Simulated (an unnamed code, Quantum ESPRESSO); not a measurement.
# Screening and band shifts of 1T-SrClBr, 1 layer, part 4 of 6

Aim: how 1T-SrClBr, 1 layer screens a field along its normal, and what the field does to its bands.

Quantum ESPRESSO 7.5; plane-wave DFT, LDA, GBRV ultrasoft pseudopotentials; geometry and cross-check by the unnamed code with PAW datasets.

So far. Step 6 (Self-consistent run: field 0.1 V/Å): The dipole goes from 0.0390 to 0.0759 e Å, 0.3698 e Å per V/Å. Step 7 (Electrostatic potential): The slope in the vacuum is 0.100 eV/Å for an applied 0.10 V/Å, as it should be.

### 8. SCF with pw.x: field 0.2 V/Å

f2.in reads:

```
&control
  prefix = 'f2'
  outdir = './out'
  pseudo_dir = './pseudo'
  calculation = 'scf'
  tprnfor = .true.
  tefield = .true.
  dipfield = .true.
/
&system
  ibrav = 0
  nat = 3
  ntyp = 3
  ecutwfc = 40
  ecutrho = 200
  occupations = 'smearing'
  smearing = 'fd'
  degauss = 0.004
  edir = 3
  emaxpos = 0.97
  eopreg = 0.04
  eamp = 0.00388938
/
&electrons
  conv_thr = 1e-09
  mixing_beta = 0.4
  electron_maxstep = 120
  mixing_mode = 'plain'
  startingpot = 'file'
/
ATOMIC_SPECIES
  Br  79.9040  br_lda_v1.4.uspp.F.UPF
  Sr  87.6200  sr_lda_v1.uspp.F.UPF
  Cl  35.4500  cl_lda_v1.4.uspp.F.UPF
CELL_PARAMETERS angstrom
  4.51643429986796 -0.00000000000000 0.00000000000000
  -2.25821714993398 3.91134683820904 0.00000000000000
  0.00000000000000 0.00000000000000 20.57012226010000
ATOMIC_POSITIONS crystal
  Br  0.666666666667 0.333333333333 0.428105419368
  Sr  -0.000000000000 0.000000000000 0.506692241831
  Cl  0.333333333333 0.666666666667 0.572512601701
K_POINTS automatic
  6 6 1 0 0 0
```

Started as:

```
$ cp -r out/f0.save out/f2.save
$ OMP_NUM_THREADS=1 mpirun -n 2 pw.x -nk 2 -in f2.in > f2.out
```

What it wrote:

```text
[banner, memory and clock lines left out]
Program PWSCF v.7.5 starts
[...]
number of electrons       =        24.00
     number of Kohn-Sham states=           16
     kinetic-energy cutoff     =      40.0000  Ry
     charge density cutoff     =     200.0000  Ry
[...]
number of k points=    20  Fermi-Dirac smearing, width (Ry)=  0.0040
[...]
Dense  grid:   117109 G-vectors     FFT dimensions: (  40,  40, 180)
[...]
The initial density is read from file :
[...]
negative rho (up, down):  7.972E-02 0.000E+00
[...]
Starting wfcs are   21 randomized atomic wfcs
[...]
negative rho (up, down):  7.975E-02 0.000E+00
[...]
estimated scf accuracy    <       0.00429645 Ry
[...]
negative rho (up, down):  7.978E-02 0.000E+00
[...]
estimated scf accuracy    <       0.00064411 Ry
[...]
negative rho (up, down):  7.978E-02 0.000E+00
[...]
estimated scf accuracy    <       0.00001579 Ry
[...]
negative rho (up, down):  7.976E-02 0.000E+00
[...]
estimated scf accuracy    <       0.00000391 Ry
[...]
negative rho (up, down):  7.974E-02 0.000E+00
[...]
estimated scf accuracy    <       0.00000038 Ry
[...]
negative rho (up, down):  7.973E-02 0.000E+00
[...]
estimated scf accuracy    <       0.00000006 Ry
[...]
negative rho (up, down):  7.973E-02 0.000E+00
[...]
estimated scf accuracy    <          1.4E-09 Ry
[...]
negative rho (up, down):  7.972E-02 0.000E+00
[...]
Computed dipole along edir(3) :
        Dipole                0.2133 Ry au,          0.5421 Debye
        Dipole field          0.0011 Ry au,
        E field amplitude [Ha a.u.]:  3.8894E-03
        Potential amp.        0.2087 Ry
        Total length         37.3170 bohr
[...]
the Fermi energy is    -1.6276 ev
!    total energy              =    -150.54372942 Ry
     estimated scf accuracy    <          5.7E-10 Ry
     smearing contrib. (-TS)   =      -0.00000000 Ry
     internal energy E=F+TS    =    -150.54372942 Ry
[...]
one-electron contribution =    -489.98019402 Ry
     hartree contribution      =     246.56377488 Ry
     xc contribution           =     -53.46055264 Ry
     ewald contribution        =     146.33466821 Ry
     electric field correction =      -0.00142584 Ry
     convergence has been achieved in   8 iterations
     negative rho (up, down):  7.972E-02 0.000E+00
[...]
Total force =     0.020834     Total SCF correction =     0.000093
[...]
```

This step gave:

- free energy: -2048.2518 eV
- dipole along the normal: 0.1129 e·Å
- valence top, on the run's zero: -5.224 eV
- conduction bottom, on the run's zero: -0.1433 eV
- gap by band count: 5.080 eV

The dipole goes from 0.0390 to 0.1129 e Å, 0.3695 e Å per V/Å.

### 9. Electrostatic potential

f2.pot.in reads:

```
&inputpp
  prefix = 'f2'
  outdir = './out'
  filplot = 'f2.pot.dat'
  plot_num = 11
/
```

Started as:

```
$ OMP_NUM_THREADS=1 mpirun -n 2 pp.x -in f2.pot.in > f2.pot.out
```

Numbers from this step:

```
slope of the potential above                                          : 0.2000 eV/Å
upper vacuum line continued to the top atoms, over the valence top    : 7.621 eV
slope of the potential below                                          : 0.2000 eV/Å
lower vacuum line continued to the bottom atoms, over the valence top : 8.183 eV
```

The slope in the vacuum is 0.200 eV/Å for an applied 0.20 V/Å, as it should be.

### 10. Band structure: field 0.2 V/Å

f2.bands.in reads:

```
&control
  prefix = 'f2.bands'
  outdir = './out'
  pseudo_dir = './pseudo'
  calculation = 'bands'
  tefield = .true.
  dipfield = .true.
/
&system
  ibrav = 0
  nat = 3
  ntyp = 3
  ecutwfc = 40
  ecutrho = 200
  occupations = 'smearing'
  smearing = 'fd'
  degauss = 0.004
  edir = 3
  emaxpos = 0.97
  eopreg = 0.04
  eamp = 0.00388938
  nbnd = 18
/
&electrons
  conv_thr = 1e-07
  mixing_beta = 0.4
  electron_maxstep = 120
  mixing_mode = 'local-TF'
/
ATOMIC_SPECIES
  Br  79.9040  br_lda_v1.4.uspp.F.UPF
  Sr  87.6200  sr_lda_v1.uspp.F.UPF
  Cl  35.4500  cl_lda_v1.4.uspp.F.UPF
CELL_PARAMETERS angstrom
  4.51643429986796 -0.00000000000000 0.00000000000000
  -2.25821714993398 3.91134683820904 0.00000000000000
  0.00000000000000 0.00000000000000 20.57012226010000
ATOMIC_POSITIONS crystal
  Br  0.666666666667 0.333333333333 0.428105419368
  Sr  -0.000000000000 0.000000000000 0.506692241831
  Cl  0.333333333333 0.666666666667 0.572512601701
K_POINTS crystal_b
4
  0.0000000000 0.0000000000 0.0000000000 14
  0.5000000000 0.0000000000 0.0000000000 14
  0.3333333333 0.3333333333 0.0000000000 14
  0.0000000000 0.0000000000 0.0000000000 1
```

Started as:

```
$ cp -r out/f2.save out/f2.bands.save
$ cp out/f2.xml out/f2.bands.xml
$ OMP_NUM_THREADS=1 mpirun -n 2 pw.x -nk 2 -in f2.bands.in > f2.bands.out
```

What it wrote:

```text
[banner, memory and clock lines left out]
Program PWSCF v.7.5 starts
[citation notice left out]

[...]
bravais-lattice index     =            0
     lattice parameter (alat)  =       8.5348  a.u.
     unit-cell volume          =    2452.1978 (a.u.)^3
     number of atoms/cell      =            3
     number of atomic types    =            3
     number of electrons       =        24.00
     number of Kohn-Sham states=           18
     kinetic-energy cutoff     =      40.0000  Ry
     charge density cutoff     =     200.0000  Ry
     Exchange-correlation=  SLA  PZ   NOGX NOGC
                           (   1   1   0   0   0   0   0)

[...]
PseudoPot. # 1 for Br read from file:
     ./pseudo/br_lda_v1.4.uspp.F.UPF
     Pseudo is Ultrasoft + core correction, Zval =  7.0
     Generated by new atomic code, or converted to UPF format
     Using radial grid of  879 points,  6 beta functions with:
                l(1) =   0
                l(2) =   0
                l(3) =   1
                l(4) =   1
                l(5) =   2
                l(6) =   2
     Q(r) pseudized with  8 coefficients,  rinner =    1.100   1.100   1.100
                                                       1.100   1.100

     PseudoPot. # 2 for Sr read from file:
     ./pseudo/sr_lda_v1.uspp.F.UPF
     Pseudo is Ultrasoft + core correction, Zval = 10.0
     Generated by new atomic code, or converted to UPF format
     Using radial grid of  883 points,  6 beta functions with:
                l(1) =   0
                l(2) =   0
                l(3) =   1
                l(4) =   1
                l(5) =   2
                l(6) =   2
     Q(r) pseudized with  6 coefficients,  rinner =    1.400   1.400   1.400
                                                       1.400   1.400

     PseudoPot. # 3 for Cl read from file:
     ./pseudo/cl_lda_v1.4.uspp.F.UPF
     Pseudo is Ultrasoft + core correction, Zval =  7.0
     Generated by new atomic code, or converted to UPF format
     Using radial grid of  909 points,  6 beta functions with:
                l(1) =   0
                l(2) =   0
                l(3) =   1
                l(4) =   1
                l(5) =   2
                l(6) =   2
     Q(r) pseudized with  8 coefficients,  rinner =    1.300   1.300   1.300
                                                       1.300   1.300

     atomic species   valence    mass     pseudopotential
     Br                7.00    79.90400     Br( 1.00)
     Sr               10.00    87.62000     Sr( 1.00)
     Cl                7.00    35.45000     Cl( 1.00)

     No symmetry found

[...]
number of k points=    43  Fermi-Dirac smearing, width (Ry)=  0.0040
[...]
Dense  grid:   117109 G-vectors     FFT dimensions: (  40,  40, 180)

     Smooth grid:    83929 G-vectors     FFT dimensions: (  36,  36, 160)

     The potential is recalculated from file :
     ./out/f2.bands.save/charge-density

     negative rho (up, down):  7.972E-02 0.000E+00

     Adding external electric field

     Computed dipole along edir(3) :
        Dipole                0.2133 Ry au,          0.5421 Debye
        Dipole field          0.0011 Ry au,

        E field amplitude [Ha a.u.]:  3.8894E-03
        Potential amp.        0.2087 Ry
        Total length         37.3170 bohr

     Starting wfcs are   21 randomized atomic wfcs

     Band Structure Calculation
     Davidson diagonalization with overlap

     ethr =  4.17E-10,  avg # of iterations = 47.1

     End of band structure calculation

          k = 0.0000 0.0000 0.0000 ( 10501 PWs)   bands (ev):

   -37.8219 -20.0533 -19.8289 -19.8289 -17.7513 -17.2637  -6.5730  -6.3019
    -6.3019  -5.3215  -5.2345  -5.2345  -0.1433   1.0780   1.0780   1.3596
     1.6714   1.9831

          k = 0.0357 0.0206 0.0000 ( 10501 PWs)   bands (ev):

   -37.8218 -20.0517 -19.8337 -19.8293 -17.7453 -17.2661  -6.5701  -6.3067
    -6.2999  -5.3218  -5.2452  -5.2387  -0.1130   1.0475   1.0929   1.3756
     1.6816   1.9860

[...]
```

Read from the output:

```
valence top, on the run's zero : -5.209 eV
gap by band count              : 5.065 eV
```

Band numbers count within the set of bands kept for display. The electronic bands at the labelled points (eV, zero at the highest filled level of the SCF mesh; v1 is the highest filled band, c1 the lowest empty one):

```csv
point,v4,v3,v2,v1,c1,c2,c3,c4
Γ,-1.08,-0.10,-0.01,-0.01,5.08,6.30,6.30,6.58
halfway,-1.00,-0.48,-0.17,0.01,5.70,6.39,6.83,6.94
M,-0.93,-0.46,-0.30,-0.19,5.50,7.04,7.47,7.78
halfway,-0.93,-0.44,-0.42,-0.20,5.85,6.82,7.12,8.03
K,-1.00,-0.46,-0.41,-0.25,6.46,6.46,6.85,8.12
halfway,-1.00,-0.51,-0.25,0.00,6.00,6.25,6.74,7.01
Γ,-1.08,-0.10,-0.01,-0.01,5.08,6.30,6.30,6.58
```

Upper empty bands that drop with the field can be states of the vacuum, held by the sawtooth; they depend on the cell's width.

Along this path the valence top lies between K and Γ and the conduction bottom at Γ.

### 11. Self-consistent run: field -0.2 V/Å

f3.in is the input of step 8 with these lines changed:

```diff
@@ -1,3 +1,3 @@
 &control
-  prefix = 'f2'
+  prefix = 'f3'
   outdir = './out'
@@ -21,3 +21,3 @@
   eopreg = 0.04
-  eamp = 0.00388938
+  eamp = -0.00388938
 /
```

Started as:

```
$ cp -r out/f0.save out/f3.save
$ OMP_NUM_THREADS=1 mpirun -n 2 pw.x -nk 2 -in f3.in > f3.out
```

What it wrote:

```text
[banner, memory and clock lines left out]
Program PWSCF v.7.5 starts
[...]
number of electrons       =        24.00
     number of Kohn-Sham states=           16
     kinetic-energy cutoff     =      40.0000  Ry
     charge density cutoff     =     200.0000  Ry
[...]
number of k points=    20  Fermi-Dirac smearing, width (Ry)=  0.0040
[...]
Dense  grid:   117109 G-vectors     FFT dimensions: (  40,  40, 180)
[...]
The initial density is read from file :
[...]
negative rho (up, down):  7.972E-02 0.000E+00
[...]
Starting wfcs are   21 randomized atomic wfcs
[...]
negative rho (up, down):  7.978E-02 0.000E+00
[...]
estimated scf accuracy    <       0.00451454 Ry
[...]
negative rho (up, down):  7.978E-02 0.000E+00
[...]
estimated scf accuracy    <       0.00074302 Ry
[...]
negative rho (up, down):  7.977E-02 0.000E+00
[...]
estimated scf accuracy    <       0.00002343 Ry
[...]
negative rho (up, down):  7.975E-02 0.000E+00
[...]
estimated scf accuracy    <       0.00000328 Ry
[...]
negative rho (up, down):  7.974E-02 0.000E+00
[...]
estimated scf accuracy    <       0.00000051 Ry
[...]
negative rho (up, down):  7.973E-02 0.000E+00
[...]
estimated scf accuracy    <       0.00000003 Ry
[...]
negative rho (up, down):  7.972E-02 0.000E+00
[...]
estimated scf accuracy    <          1.3E-09 Ry
[...]
negative rho (up, down):  7.972E-02 0.000E+00
[...]
Computed dipole along edir(3) :
        Dipole               -0.0660 Ry au,         -0.1677 Debye
        Dipole field         -0.0003 Ry au,
        E field amplitude [Ha a.u.]: -3.8894E-03
        Potential amp.       -0.2650 Ry
        Total length         37.3170 bohr
[...]
the Fermi energy is    -1.8346 ev
!    total energy              =    -150.54258392 Ry
     estimated scf accuracy    <          2.3E-10 Ry
     smearing contrib. (-TS)   =      -0.00000000 Ry
     internal energy E=F+TS    =    -150.54258392 Ry
[...]
one-electron contribution =    -490.04182046 Ry
     hartree contribution      =     246.62525792 Ry
     xc contribution           =     -53.46019873 Ry
     ewald contribution        =     146.33466821 Ry
     electric field correction =      -0.00049085 Ry
     convergence has been achieved in   8 iterations
     negative rho (up, down):  7.972E-02 0.000E+00
[...]
Total force =     0.021050     Total SCF correction =     0.000047
[...]
```

Read from the output:

- free energy: -2048.2362 eV
- Fermi energy: -1.835 eV
- dipole along the normal: -0.03491 e·Å
- valence top, on the run's zero: -5.166 eV
- conduction bottom, on the run's zero: -0.2367 eV
- gap by band count: 4.929 eV

The dipole goes from 0.0390 to -0.0349 e Å, 0.3693 e Å per V/Å.

### 12. Electrostatic potential

f3.pot.in reads:

```
&inputpp
  prefix = 'f3'
  outdir = './out'
  filplot = 'f3.pot.dat'
  plot_num = 11
/
```

Started as:

```
$ OMP_NUM_THREADS=1 mpirun -n 2 pp.x -in f3.pot.in > f3.pot.out
```

Numbers from this step:

| Item | Value |
| --- | --- |
| slope of the potential above | -0.2000 eV/Å |
| upper vacuum line continued to the top atoms, over the valence top | 7.649 eV |
| slope of the potential below | -0.2000 eV/Å |
| lower vacuum line continued to the bottom atoms, over the valence top | 7.885 eV |

The slope in the vacuum is -0.200 eV/Å for an applied -0.20 V/Å, as it should be.

Each curve counts from the valence top of its own run.

The potential energy (potential at 0 V/Å) oscillates, so the rows of the table below give means over windows of 2.4 Å about each position, cut where the curve ends. Its maxima inside the range that stand out by 2 % of the span (Å: eV): 8.8: 8.67, 11.2: -1.10. Its minima: 8.2: 3.64, 10.4: -9.14, 11.8: -4.56.

The runs together. The potential energy by z; means over each step:

```csv
z (Å),potential at 0 V/Å (eV),potential at 0.1 V/Å (eV),potential at 0.2 V/Å (eV),potential at -0.2 V/Å (eV)
1.20,8.03,7.37,6.69,9.36
3.60,8.04,7.60,7.14,8.93
6.00,8.01,7.81,7.59,8.42
8.40,5.46,5.43,5.39,5.51
10.80,-4.24,-4.20,-4.17,-4.33
13.20,6.09,6.24,6.38,5.78
15.60,7.64,8.02,8.38,6.88
18.00,7.64,8.26,8.87,6.40
20.40,7.69,8.28,8.86,6.50
```

### 13. Bands along a path: field -0.2 V/Å

f3.bands.in is the input of step 10 with these lines changed:

```diff
@@ -1,3 +1,3 @@
 &control
-  prefix = 'f2.bands'
+  prefix = 'f3.bands'
   outdir = './out'
@@ -20,3 +20,3 @@
   eopreg = 0.04
-  eamp = 0.00388938
+  eamp = -0.00388938
   nbnd = 18
```

Started as:

```
$ cp -r out/f3.save out/f3.bands.save
$ cp out/f3.xml out/f3.bands.xml
$ OMP_NUM_THREADS=1 mpirun -n 2 pw.x -nk 2 -in f3.bands.in > f3.bands.out
```

What it wrote:

```text
[banner, memory and clock lines left out]
Program PWSCF v.7.5 starts
[citation notice left out]

[...]
bravais-lattice index     =            0
     lattice parameter (alat)  =       8.5348  a.u.
     unit-cell volume          =    2452.1978 (a.u.)^3
     number of atoms/cell      =            3
     number of atomic types    =            3
     number of electrons       =        24.00
     number of Kohn-Sham states=           18
     kinetic-energy cutoff     =      40.0000  Ry
     charge density cutoff     =     200.0000  Ry
     Exchange-correlation=  SLA  PZ   NOGX NOGC
                           (   1   1   0   0   0   0   0)

[...]
PseudoPot. # 1 for Br read from file:
     ./pseudo/br_lda_v1.4.uspp.F.UPF
     Pseudo is Ultrasoft + core correction, Zval =  7.0
     Generated by new atomic code, or converted to UPF format
     Using radial grid of  879 points,  6 beta functions with:
                l(1) =   0
                l(2) =   0
                l(3) =   1
                l(4) =   1
                l(5) =   2
                l(6) =   2
     Q(r) pseudized with  8 coefficients,  rinner =    1.100   1.100   1.100
                                                       1.100   1.100

     PseudoPot. # 2 for Sr read from file:
     ./pseudo/sr_lda_v1.uspp.F.UPF
     Pseudo is Ultrasoft + core correction, Zval = 10.0
     Generated by new atomic code, or converted to UPF format
     Using radial grid of  883 points,  6 beta functions with:
                l(1) =   0
                l(2) =   0
                l(3) =   1
                l(4) =   1
                l(5) =   2
                l(6) =   2
     Q(r) pseudized with  6 coefficients,  rinner =    1.400   1.400   1.400
                                                       1.400   1.400

     PseudoPot. # 3 for Cl read from file:
     ./pseudo/cl_lda_v1.4.uspp.F.UPF
     Pseudo is Ultrasoft + core correction, Zval =  7.0
     Generated by new atomic code, or converted to UPF format
     Using radial grid of  909 points,  6 beta functions with:
                l(1) =   0
                l(2) =   0
                l(3) =   1
                l(4) =   1
                l(5) =   2
                l(6) =   2
     Q(r) pseudized with  8 coefficients,  rinner =    1.300   1.300   1.300
                                                       1.300   1.300

     atomic species   valence    mass     pseudopotential
     Br                7.00    79.90400     Br( 1.00)
     Sr               10.00    87.62000     Sr( 1.00)
     Cl                7.00    35.45000     Cl( 1.00)

     No symmetry found

[...]
number of k points=    43  Fermi-Dirac smearing, width (Ry)=  0.0040
[...]
Dense  grid:   117109 G-vectors     FFT dimensions: (  40,  40, 180)

     Smooth grid:    83929 G-vectors     FFT dimensions: (  36,  36, 160)

     The potential is recalculated from file :
     ./out/f3.bands.save/charge-density

     negative rho (up, down):  7.972E-02 0.000E+00

     Adding external electric field

     Computed dipole along edir(3) :
        Dipole               -0.0660 Ry au,         -0.1677 Debye
        Dipole field         -0.0003 Ry au,

        E field amplitude [Ha a.u.]: -3.8894E-03
        Potential amp.       -0.2650 Ry
        Total length         37.3170 bohr

     Starting wfcs are   21 randomized atomic wfcs

     Band Structure Calculation
     Davidson diagonalization with overlap

     ethr =  4.17E-10,  avg # of iterations = 47.5

     End of band structure calculation

          k = 0.0000 0.0000 0.0000 ( 10501 PWs)   bands (ev):

   -37.8728 -20.1080 -19.8799 -19.8799 -17.9022 -17.2147  -6.7003  -6.4732
    -6.4732  -5.3009  -5.1660  -5.1660  -0.2366   1.0204   1.0204   1.1966
     1.5996   1.8233

          k = 0.0357 0.0206 0.0000 ( 10501 PWs)   bands (ev):

   -37.8727 -20.1065 -19.8848 -19.8803 -17.8972 -17.2160  -6.6971  -6.4787
    -6.4716  -5.2985  -5.1789  -5.1698  -0.2081   0.9904   1.0353   1.2141
     1.6157   1.8184

[...]
```

Read from the output:

| Item | Value |
| --- | --- |
| conduction bottom, on the run's zero | -0.2366 eV |

Band numbers count within the set of bands kept for display. The electronic bands at the labelled points (eV, zero at the highest filled level of the SCF mesh; v1 is the highest filled band, c1 the lowest empty one):

```csv
point,v4,v3,v2,v1,c1,c2,c3,c4
Γ,-1.31,-0.13,0.00,0.00,4.93,6.19,6.19,6.36
halfway,-1.25,-0.46,-0.14,-0.03,5.57,6.14,6.82,6.83
M,-1.19,-0.55,-0.25,-0.15,5.38,6.86,7.39,7.66
halfway,-1.15,-0.53,-0.37,-0.16,5.72,6.66,7.00,7.90
K,-1.16,-0.54,-0.42,-0.20,6.30,6.31,6.76,8.01
halfway,-1.24,-0.50,-0.21,-0.03,5.88,6.07,6.56,6.99
Γ,-1.31,-0.13,0.00,0.00,4.93,6.19,6.19,6.36
```

Upper empty bands that drop with the field can be states of the vacuum, held by the sawtooth; they depend on the cell's width.

Along this path the valence top lies at Γ and the conduction bottom at Γ.

(Continued in part 5 of 6.)

[Logs are printed without paths, hosts, clocks, repeated set-up lines and the standing remarks that a program may print on its own settings, such as how far it seeks lower states.]

[Hosts, paths, dates, database ids (printed as entryN), source tags and the programs' standing remarks are cut or masked in the printed files.]

[Maps of the electrostatic potential energy from the unnamed code leave out the sawtooth potential of an applied field or a dipole correction, so their vacuum need not be flat; planar profiles and work functions include it.]
